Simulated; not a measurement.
**Sensitivity of the G0W0 gap of In2S3 (alpha (ferroelectric) quintuple layer)**

Aim: change settings of a G0W0 run on In2S3 (alpha (ferroelectric) quintuple layer) and see what moves.

Calculated with an electronic-structure code; G0W0 on PBE, plane waves, PAW; PAW set soft_1.

## (1) The structure

The cell holds 5 atoms: 3 S and 2 In. Cell: a = 3.928 Å, b = 3.928 Å, c = 36.000 Å, α = 90.0°, β = 90.0°, γ = 120.0°. Vacuum lies along c.

Structure file:

```cif
data_structure
_symmetry_space_group_name_H-M 'P 1'
_symmetry_Int_Tables_number 1
_cell_length_a 3.9283
_cell_length_b 3.9283
_cell_length_c 36.0000
_cell_angle_alpha 90.000
_cell_angle_beta 90.000
_cell_angle_gamma 120.000
_cell_volume 481.10
loop_
_atom_site_label
_atom_site_type_symbol
_atom_site_fract_x
_atom_site_fract_y
_atom_site_fract_z
_atom_site_occupancy
S1 S 0.00000 0.00000 0.58872 1
In2 In 0.33333 0.66667 0.55691 1
S3 S 0.33333 0.66667 0.48995 1
In4 In 0.66667 0.33333 0.44476 1
S5 S 0.00000 0.00000 0.41128 1
```

The structure was relaxed with PBE. The runs that relaxed it are not among those shown. The Coulomb interaction is cut off across the vacuum.

## (2) The base run: 6×6×1 mesh, 266 empty bands, screening to 39 eV, PAW set soft_1 files

Now the one-shot GW correction: screening in the RPA, then the self-energy of the levels asked for. This step takes PAW set soft_1 files.

The input, input.yaml:

```yaml
crystal:
  lattice:
    - [3.9282506476, 0.0, 0.0]
    - [-1.9641253238, 3.4019648532, 0.0]
    - [0.0, 0.0, 36.0]
  atoms:
    - { symbol: S, position: [0.0, 0.0, 0.5887196064] }
    - { symbol: In, position: [0.3333333333, 0.6666666667, 0.556910263] }
    - { symbol: S, position: [0.3333333333, 0.6666666667, 0.4899524445] }
    - { symbol: In, position: [0.6666666667, 0.3333333333, 0.4447560755] }
    - { symbol: S, position: [0.0, 0.0, 0.4112803936] }
  periodic: [true, true, false]
kpoints:
  mp_grid: { grid: [6, 6, 1] }
hamiltonian:
  xc: pbe
  pseudopotentials: { kind: paw, paw: { folder: soft_1 } }
scf:
  occupations: { method: fixed }
gw:
  n_empty_bands: 266
  ecut_chi: 39.0
  qp_bands: [v2, c2]
  qp_kpoints: band_edges
  screening: { model: contour_deformation }
```

Started as:

```bash
dft run input.yaml --threads 4 --pin off --max-ram 17510MiB --backend cpu --events-out ev --progress --plain --runs-dir out
```

Numbers of over 12 decimals in the logs are rounded to 6 here.

Log:

```text
Engine: dft, aarch64-unknown-linux-gnu
Pseudopotentials: kind: paw
Pseudopotential: S, paw, valence charge 6, recommended cutoff 420 eV (normal), soft_1/S.paw
Pseudopotential: In, paw, valence charge 13, recommended cutoff 420 eV (normal), soft_1/In.paw
Functional definition: PBE
  parameter kappa = 0.804
  parameter beta = 0.066725
  exchange = pbe_x(kappa = kappa, mu = beta*pi^2/3)
  correlation = pbe_c(beta = beta)
Crystal: 5 atoms, lattice volume = 481.096 Å³
Basis set: ecut = 420 eV, 9529 PW (Γ)
Bands: 27, of which v1, the nominal top of the filled ones, is band 22 counted from 1 (21 counted from 0)
Symmetry: 6 space group operations
Space group: P3m1 (ITA 156), of the structure as read, at distance tolerance 7.8e-5 Å
k-points: 7 of 36 (time reversal used)
Non-local potential: S, projectors of the file, l = 0: 2, l = 1: 2, l = 2: 1
Non-local potential: In, projectors of the file, l = 0: 2, l = 1: 2, l = 2: 2, l = 3: 1
PAW form: soft (Blöchl's): semilocal exchange-correlation on the pseudo side does not see the compensation charge
PAW one-centre angular grid: S, 110 points (default); XC on 64 Gauss nodes
PAW one-centre angular grid: In, 590 points (default); XC on 64 Gauss nodes
Initial density: superposition of atomic densities (neutral atoms: chi_scale 0, normalization atom)
Initial wavefunctions: pseudopotential atomic-orbital guess
Functional: x = pbe(κ = 0.804, μ = 0.219515), c = pbe(β = 0.066725)
SCF iter   1: F=—  HF=-13906.014745 eV  |F-HF|=—  |Δ(HF+E_count)|=         —  Δρ=2.11e-2  dr2=4.84e0  ethr=3.10e-3  ⟨swp⟩=7.7  Hψ=1057  notcnv=0  defer=21
preconditioner: auto → Resta (q_TF=auto, 1.831 Å⁻¹)  ε∞=1.8  [insulator: Δε(μ)=2.303 eV  Ē_g=12.757 eV  n_scr=20 (ndim 8)  ℏωp=11.2 eV  f_vac=0.715  ε∞_Penn≈1.8  vacuum switching on, ρ_ref=1.2e-2 e/Å³]
SCF iter   2: F=—  HF=-13905.023713 eV  |F-HF|=—  |Δ(HF+E_count)|=   9.91e-1  Δρ=1.09e-2  dr2=4.48e0  ethr=3.10e-3  ⟨swp⟩=6.1  Hψ=624  notcnv=0  defer=21
SCF iter   3: F=—  HF=-13905.067411 eV  |F-HF|=—  |Δ(HF+E_count)|=   4.37e-2  Δρ=8.61e-3  dr2=3.06e0  ethr=3.10e-3  ⟨swp⟩=6.1  Hψ=498  notcnv=0  defer=21
SCF iter   4: F=—  HF=-13904.795941 eV  |F-HF|=—  |Δ(HF+E_count)|=   2.71e-1  Δρ=5.13e-3  dr2=7.65e-1  ethr=3.10e-3  ⟨swp⟩=3.3  Hψ=272  notcnv=0  defer=21
SCF iter   5: F=—  HF=-13904.720064 eV  |F-HF|=—  |Δ(HF+E_count)|=   7.59e-2  Δρ=1.61e-3  dr2=4.71e-2  ethr=1.74e-3  ⟨swp⟩=3.1  Hψ=283  notcnv=0  defer=21
SCF iter   6: F=—  HF=-13904.712140 eV  |F-HF|=—  |Δ(HF+E_count)|=   7.92e-3  Δρ=4.93e-4  dr2=7.13e-3  ethr=1.07e-4  ⟨swp⟩=4.3  Hψ=466  notcnv=0  defer=21
SCF iter   7: F=—  HF=-13904.711749 eV  |F-HF|=—  |Δ(HF+E_count)|=   3.91e-4  Δρ=2.39e-4  dr2=1.05e-3  ethr=1.62e-5  ⟨swp⟩=3.0  Hψ=337  notcnv=0  defer=21
[...]
G₀W₀ screening: q 1/7
[... further progress lines ...]
SCF converged after 11 iterations
Free energy (F): -13904.711722 eV
Harris-Foulkes:  -13904.711722 eV  (|F-HF|=2.95e-8)
Internal energy: -13904.711722 eV  (E = F + TS)
E sigma→0 (E₀):  -13904.711722 eV
Fermi energy:    -6.335027 eV
--- Per-component energies (eV) ---
  E_band       = -667.586752
  E_kinetic    = 751.189904
  E_local      = -85551.263818  (includes V_loc(G=0)·N_el)
  E_nonlocal   = 759.467409
  E_hartree    = 42192.039557
  E_xc         = -548.922834
  E_vxc        = -422.262947  (∫ρ·V_xc dr)
  E_paw        = -10248.218650  (= ΣΔE_a)
  E_vpaw       = -588.792952  (= ΣTr[D̂ρ^β])
  E_aug_tail   = 0.000292  (compensation charges beyond the density's cutoff)
  E_ewald      = 38740.996417
  E_smearing   = -0.000000  (= −TS)
  E_closure    = -0.000000  (closes the sum)
  Σ components = -13904.711722   (vs F -13904.711722, Δ=0.00e0)
--- Band table (eV; the first three rows and the last of 7) ---
  k-point 0: bands = [... 18 lower, -6.7155, -6.7155, -6.4111, -6.4111, -5.1723, -3.7082, -2.0896 (-2.0896°), -1.1169, ... 1 higher]
  k-point 1: bands = [... 18 lower, -7.2440, -7.1596, -6.7775, -6.3350, -4.3412, -3.0722, -2.0051 (-2.0051°), -1.2299, ... 1 higher]
  k-point 2: bands = [... 18 lower, -7.8749, -7.7440, -6.8055, -6.4053, -4.0614, -3.4855, -2.6833, -0.9163, ... 1 higher]
  k-point 6: bands = [... 18 lower, -8.3569, -8.2989, -7.6705, -6.4842, -3.4062, -3.2729, -1.8680, -0.9529, ... 1 higher]
  ° read free of the cell's end (the report's vacuum.weakly_bound_levels)
--- G₀W₀: contour deformation, 6 samples at zero and on the imaginary axis and 2 off it, 36 q-points, 266 empty bands' worth ---
  eigenvalues of the whole cell's RPA ε∞ on this k-mesh (on a slab, of 1 + 4πα/V) = 1.2108, 2.5425, 2.5425; static W/v taken at q = 0 is 0.559775
  bands read: the sum over 288 bands ends inside a degenerate multiplet in 1 slot, whose members it reads at an even weight; the widest, k=0: bands 288 to 289 (counted from 1) at 1/2 each
  gw.qp_kpoints: band_edges: 7 of 7 stored k-points solved, in 1 pass; an edge of the gap read off the rows below is read off those points alone
    ik  band        ε_KS         Σx   Σc(E_QP)       V_xc       Z   E_QP_lin       E_QP  E_QP is
     0    21     -6.4111   -18.6029     2.3351   -15.9677  0.7329    -6.7138    -6.7112  root
     0    22     -6.4111   -18.6029     2.3351   -15.9677  0.7329    -6.7138    -6.7112  root
     0    23     -5.1723   -10.1044    -2.6224   -13.5577  0.7760    -4.3248    -4.3414  root
     0    24     -3.7082   -10.0099    -3.0770   -14.0121  0.7767    -2.7599    -2.7831  root
     1    21     -6.7775   -17.5936     2.5719   -14.6393  0.7190    -7.1655    -7.1598  root
     1    22     -6.3350   -18.4417     2.3520   -15.7881  0.7360    -6.6391    -6.6366  root
     1    23     -4.3412   -10.5812    -2.9099   -14.4755  0.7666    -3.3261    -3.3568  root
     1    24     -3.0722   -10.4045    -3.2435   -14.6815  0.7625    -1.9992    -2.0388  root
[...]
6    21     -7.6705   -17.7191     2.4462   -14.8832  0.7209    -8.0678    -8.0602  root
     6    22     -6.4842   -17.7124     2.6136   -14.7095  0.7178    -6.8790    -6.8734  root
     6    23     -3.4062    -8.8244    -3.1523   -12.8572  0.7704    -2.5013    -2.5257  root
     6    24     -3.2729   -10.5103    -3.4372   -15.1074  0.7576    -2.0444    -2.1131  root
```

Elapsed: 2 min, on 4 threads of Arm Neoverse V2, shared host; peak memory 3.4 GiB.

This step gave:

- bands summed: 288
- plane waves in the screening matrix: 217
- q-points in the mesh: 36
- G0W0 gap on the mesh: 2.295 eV
- k of the valence top: 0, 0.1667, 0
- k of the conduction bottom: 0, 0, 0
- starting gap on the mesh: 1.163 eV
- Z at the valence top: 0.7360
- Z at the conduction bottom: 0.7760
- least direct G0W0 gap on the computed points: 2.370 eV

The gap on the mesh goes from 1.16 eV to 2.30 eV, a correction of +1.13 eV. Between the two edge states, bare exchange in place of the xc potential would open the gap by 6.11 eV, and correlation takes back 4.97 eV.

## (3) Variant: frequency model

input.yaml: that of step 2 with these lines changed.

```diff
@@ -24,2 +24,2 @@
   qp_kpoints: band_edges
-  screening: { model: contour_deformation }
+  screening: { model: godby_needs }
```

Log:

```text
[...]
Crystal: 5 atoms, lattice volume = 481.096 Å³
Basis set: ecut = 420 eV, 9529 PW (Γ)
Bands: 27, of which v1, the nominal top of the filled ones, is band 22 counted from 1 (21 counted from 0)
[... 1 set-up line as in the run before ...]
[...]
k-points: 7 of 36 (time reversal used)
[...]
SCF iter   1: F=—  HF=-13906.014745 eV  |F-HF|=—  |Δ(HF+E_count)|=         —  Δρ=2.11e-2  dr2=4.84e0  ethr=3.10e-3  ⟨swp⟩=7.7  Hψ=1057  notcnv=0  defer=21
[...]
SCF iter  11: F=-13904.711722 eV  HF=-13904.711722 eV  |F-HF|=2.95e-8  |Δ(HF+E_count)|=   2.36e-7  Δρ=2.52e-6  dr2=7.20e-8  ethr=2.27e-10  ⟨swp⟩=21.9  Hψ=1428  notcnv=0
SCF 1 converged in 11 iterations: F = -13904.711722 eV  dr2 = 7.20e-8
[...]
NSCF: frozen V_eff on 7 k-points
G₀W₀ screening: q 1/7
[... further progress lines ...]
SCF converged after 11 iterations
Free energy (F): -13904.711722 eV
[...]
Internal energy: -13904.711722 eV  (E = F + TS)
E sigma→0 (E₀):  -13904.711722 eV
Fermi energy:    -6.335027 eV
[...]
--- Band table (eV; the first three rows and the last of 7) ---
  k-point 0: bands = [... 18 lower, -6.7155, -6.7155, -6.4111, -6.4111, -5.1723, -3.7082, -2.0896 (-2.0896°), -1.1169, ... 1 higher]
  k-point 1: bands = [... 18 lower, -7.2440, -7.1596, -6.7775, -6.3350, -4.3412, -3.0722, -2.0051 (-2.0051°), -1.2299, ... 1 higher]
  k-point 2: bands = [... 18 lower, -7.8749, -7.7440, -6.8055, -6.4053, -4.0614, -3.4855, -2.6833, -0.9163, ... 1 higher]
  k-point 6: bands = [... 18 lower, -8.3569, -8.2989, -7.6705, -6.4842, -3.4062, -3.2729, -1.8680, -0.9529, ... 1 higher]
  ° read free of the cell's end (the report's vacuum.weakly_bound_levels)
--- G₀W₀: ω_p = 23.6746 eV, 36 q-points, 266 empty bands' worth ---
[...]
GN-PPA: 703556/2512243 pairs with Re ω̃² < 0 across q-mesh
[...]
0    21     -6.4111   -18.6029     2.3288   -15.9677  0.7737    -6.7183    -6.7175  root
     0    22     -6.4111   -18.6029     2.3288   -15.9677  0.7737    -6.7183    -6.7175  root
     0    23     -5.1723   -10.1044    -2.5827   -13.5577  0.8037    -4.2966    -4.3017  root
     0    24     -3.7082   -10.0099    -3.0241   -14.0121  0.8082    -2.7231    -2.7302  root
     1    21     -6.7775   -17.5936     2.5333   -14.6393  0.7721    -7.2002    -7.1985  root
     1    22     -6.3350   -18.4417     2.3466   -15.7881  0.7759    -6.6428    -6.6420  root
     1    23     -4.3412   -10.5812    -2.8392   -14.4755  0.7976    -3.2778    -3.2861  root
     1    24     -3.0722   -10.4045    -3.1479   -14.6815  0.8002    -1.9328    -1.9432  root
[...]
6    21     -7.6705   -17.7191     2.3878   -14.8832  0.7740    -8.1206    -8.1186  root
     6    22     -6.4842   -17.7124     2.5840   -14.7095  0.7694    -6.9049    -6.9031  root
     6    23     -3.4062    -8.8244    -3.1018   -12.8572  0.8041    -2.4679    -2.4752  root
     6    24     -3.2729   -10.5103    -3.3056   -15.1074  0.7958    -1.9670    -1.9814  root
```

Run time: 2 min. Hardware: 4 threads; peak memory 3.4 GiB.

The G0W0 gap on the mesh is 2.340 eV.

Against the base:

```csv
setting,base,variant
frequency model,contour deformation,plasmon pole
```

```csv
quantity,variant,base
starting gap on the mesh,1.163,1.163
G0W0 gap on the mesh,2.340,2.295
least direct G0W0 gap on the computed points,2.416,2.370
Z at the valence top,0.776,0.736
Z at the conduction bottom,0.804,0.776
```

## (4) Outcome

- base: 2.30 eV, 2 min
- frequency model: 2.34 eV, 2 min

**Reading.** Frequency model: the gap moves by +0.05 eV. All runs here use a coarse mesh and modest cutoffs; they test settings and are not final values. Mesh or cutoff lie under what a gap needs, so these runs test behaviour and cost; their gaps are not to be quoted. The mesh in the plane is coarse for a sheet; gap and any exciton binding can still move on denser ones. The many-body steps are scalar-relativistic: spin-orbit coupling is not in them.

[Paths, hosts, dates, memory and timing lines, banners, echoed tables and standing remarks are left out of the program output.]

[Logs are printed without paths, hosts, clocks, repeated set-up lines and the standing remarks that a program may print on its own settings, such as how far it seeks lower states.]

[Runs of the session that timed out or met a known fault of the program may be left out.]

[Cells called generated may have been cut or substituted from an entry of the Crystallography Open Database or the Materials Project.]

[Hosts, paths, dates, database ids (printed as entryN), source tags and the programs' standing remarks are cut or masked in the printed files.]
